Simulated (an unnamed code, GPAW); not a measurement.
# Cutoff, mesh and smearing for 1T-PdTe2 bilayer, AA, part 3 of 3

How do cutoff, mesh, smearing and the dipole layer change the work function of 1T-PdTe2 bilayer, AA?

GPAW 26.7.0 and the unnamed code; unnamed-code plane waves; layer without images along its normal, relaxation of atoms and in-plane cell, with D3(BJ) dispersion (the session's first sound run).

So far, upper work function (eV): step 3 (plane waves, PBE) 4.60; step 6 (cutoff 700 eV) 4.60; step 9 (k mesh 14×14) 4.64; step 10 (scheme methfessel-paxton, smearing 0.2 eV) 4.63.

**12. Without the dipole layer**

Level of this step: GPAW, PAW setups; slab in vacuum (GPAW).

The dipole layer is taken out and the cell repeats along the normal.

Contents of run.py:

```python
import json
import numpy as np
from ase import Atoms
from gpaw import GPAW, PW

slab = Atoms(
    ['Te', 'Pd', 'Te', 'Te', 'Pd', 'Te'],
    positions=[
        [1.99943, 1.15437, 7.00000],
        [0.00000, 0.00000, 8.41443],
        [-0.00000, 2.30874, 9.78550],
        [1.99943, 1.15437, 12.15893],
        [-0.00000, -0.00000, 13.53000],
        [-0.00000, 2.30874, 14.94443]],
    cell=[[3.99886, 0.0, -0.0], [-1.99943, 3.46311, -0.0], [-0.0, -0.0, 21.9444]],
    pbc=[True, True, True])

slab.calc = GPAW(mode=PW(400), xc='PBE', kpts={'size': (9, 9, 1), 'gamma': True},
                 occupations={'name': 'fermi-dirac', 'width': 0.05}, nbands='160%',
                 convergence={'density': 1e-05}, maxiter=200,
                 symmetry={'tolerance': 1e-3}, txt='slab.txt')
result = {}
energy = slab.get_potential_energy()
fermi = slab.calc.get_fermi_level()
v = slab.calc.get_electrostatic_potential().mean((0, 1)) - fermi
n = slab.calc.get_pseudo_density().mean((0, 1))
L = slab.cell[2, 2]
z = np.arange(len(v)) * L / len(v)
low, high = slab.positions[:, 2].min(), slab.positions[:, 2].max()
below, above = np.interp([low - 4.8, high + 4.8], z, v)
slopes = [np.interp(x, z, np.gradient(v, z)) for x in (low - 4.8, high + 4.8)]
eps = np.array([[slab.calc.get_eigenvalues(k, s) for k in range(len(slab.calc.get_ibz_k_points()))]
                for s in range(slab.calc.get_number_of_spins())]) - fermi
top, bottom = eps[eps < 0].max(), eps[eps > 0].min()
dipole = slab.get_dipole_moment()[2]
print(f'energy {energy:.4f} eV, Fermi level {fermi:.4f} eV, dipole {dipole:.5f} e A')
print(f'potential 4.8 A off the faces, from the Fermi level: lower {below:.4f} eV, upper {above:.4f} eV')
print(f'slope of the potential there: lower {slopes[0]:.5f}, upper {slopes[1]:.5f} eV/A')
print(f'nearest levels on the mesh: {top:.4f} and {bottom:.4f} eV')
print('magnetic moment', round(slab.get_magnetic_moment(), 3))
result.update(energy=energy, fermi=fermi, dipole=dipole, below=below, above=above, slopes=slopes, edges=[top, bottom],
              z=z.tolist(), v=v.tolist(), n=n.tolist(), positions=slab.positions.tolist(),
              forces=slab.get_forces(apply_constraint=False).tolist(), moments=slab.get_magnetic_moments().tolist())
json.dump(result, open('result.json', 'w'))
```

Run with:

```bash
$ OMP_NUM_THREADS=1 OPENBLAS_NUM_THREADS=1 python run.py
```

Output:

```text
energy -22.0894 eV, Fermi level 1.4510 eV, dipole -0.00050 e A
potential 4.8 A off the faces, from the Fermi level: lower 4.6042 eV, upper 4.6024 eV
slope of the potential there: lower 0.00015, upper 0.00067 eV/A
nearest levels on the mesh: -0.0311 and 0.0098 eV
magnetic moment 0.0
```

The run finished with changed settings (dipole = false and pbc_z = true); it serves as a test.

The two runs compared:

| quantity | this run | sound run | difference |
| --- | --- | --- | --- |
| upper work function (eV) | 4.6024 | 4.5988 | 0.00361 |
| lower work function (eV) | 4.6042 | 4.6078 | -0.00361 |

**13. Side by side**

Results are gathered.

This step: comparison of work functions, dipole (GPAW 26.7.0).

Ladder, by row:

| step | code | work function, upper (eV) | work function, lower (eV) | dipole (e Å) |
| --- | --- | --- | --- | --- |
| pw | GPAW | 4.599 | 4.608 | -5.02e-4 |
| ecut200 | GPAW | 4.585 | 4.594 | -5.02e-4 |
| ecut300 | GPAW | 4.592 | 4.601 | -5.02e-4 |
| ecut700 | GPAW | 4.6 | 4.609 | -5.02e-4 |
| k3 | GPAW | 4.55 | 4.559 | -5.03e-4 |
| k5 | GPAW | 4.558 | 4.567 | -5.02e-4 |
| k14 | GPAW | 4.638 | 4.647 | -5.02e-4 |
| smear | GPAW | 4.631 | 4.64 | -5.02e-4 |
| nodip | GPAW | 4.602 | 4.604 | -5.02e-4 |

**14. A changed run**

One more run, with changed settings.

This step: GPAW, PAW setups; slab in vacuum (GPAW 26.7.0).

Changes to run.py since step 12:

```diff
@@ -3,3 +3,3 @@
 from ase import Atoms
-from gpaw import GPAW, PW
+from gpaw import GPAW
 
@@ -15,7 +15,8 @@
     cell=[[3.99886, 0.0, -0.0], [-1.99943, 3.46311, -0.0], [-0.0, -0.0, 21.9444]],
-    pbc=[True, True, True])
+    pbc=[True, True, False])
 
-slab.calc = GPAW(mode=PW(400), xc='PBE', kpts={'size': (9, 9, 1), 'gamma': True},
+slab.calc = GPAW(mode='fd', h=0.4, xc='PBE', kpts={'size': (9, 9, 1), 'gamma': True},
                  occupations={'name': 'fermi-dirac', 'width': 0.05}, nbands='160%',
-                 convergence={'density': 1e-05}, maxiter=200,
+                 convergence={'density': 1e-05}, maxiter=75,
+                 poissonsolver={'dipolelayer': 'xy'},
                  symmetry={'tolerance': 1e-3}, txt='slab.txt')
```

Output:

```text
energy -22.3124 eV, Fermi level -4.6423 eV, dipole 0.00075 e A
potential 4.8 A off the faces, from the Fermi level: lower 4.6467 eV, upper 4.6376 eV
slope of the potential there: lower -0.00042, upper 0.00042 eV/A
nearest levels on the mesh: -0.0424 and 0.0048 eV
magnetic moment 0.0
```

The run finished. A setting was moved off its sound value on purpose, so it serves as a test and not as the result.

The fault put into the input: a grid far too coarse (mode = "fd" and h = 0.4).

The two runs compared:

| quantity | this run | sound run | difference |
| --- | --- | --- | --- |
| upper work function (eV) | 4.6376 | 4.5988 | 0.0388 |
| lower work function (eV) | 4.6467 | 4.6078 | 0.0389 |

One result that differs is the upper work function, 4.64 eV against 4.60 eV.

**15. What came out**

```yaml
work_function_upper_and_lower_face: 4.599 and 4.608 eV
dipole_along_the_normal: -5.0e-4 e Å, near the numerical noise
```

With plane waves and PBE the work function is 4.60 eV on the upper face and 4.61 eV on the lower. The other smearing (Gaussian of 0.2 eV in place of Fermi-Dirac of 0.05) moves the two faces by 0.032 and 0.032 eV on the same mesh; a mesh is converged only for its smearing. Over the sound runs of the table the upper face's work function spans 4.599 (pw) to 4.638 eV (k14). The layers' spacing was relaxed with a D3(BJ) dispersion term, which the later single points do not need. The densest mesh tried gives 4.638 and 4.647 eV on the two faces, so the base mesh isn't converged. The small printed dipole stands for a step of 6.6 meV from the lower to the upper face, and the probes find -9.0 meV; values this small are near the numerical noise of both. The layer's cell and atoms come from the relaxation; spin-orbit coupling and temperature are left out.

[Logs are printed without paths, hosts, clocks, repeated set-up lines and the standing remarks that a program may print on its own settings, such as how far it seeks lower states.]

[Hosts, paths, dates, database ids (printed as entryN), source tags and the programs' standing remarks are cut or masked in the printed files.]
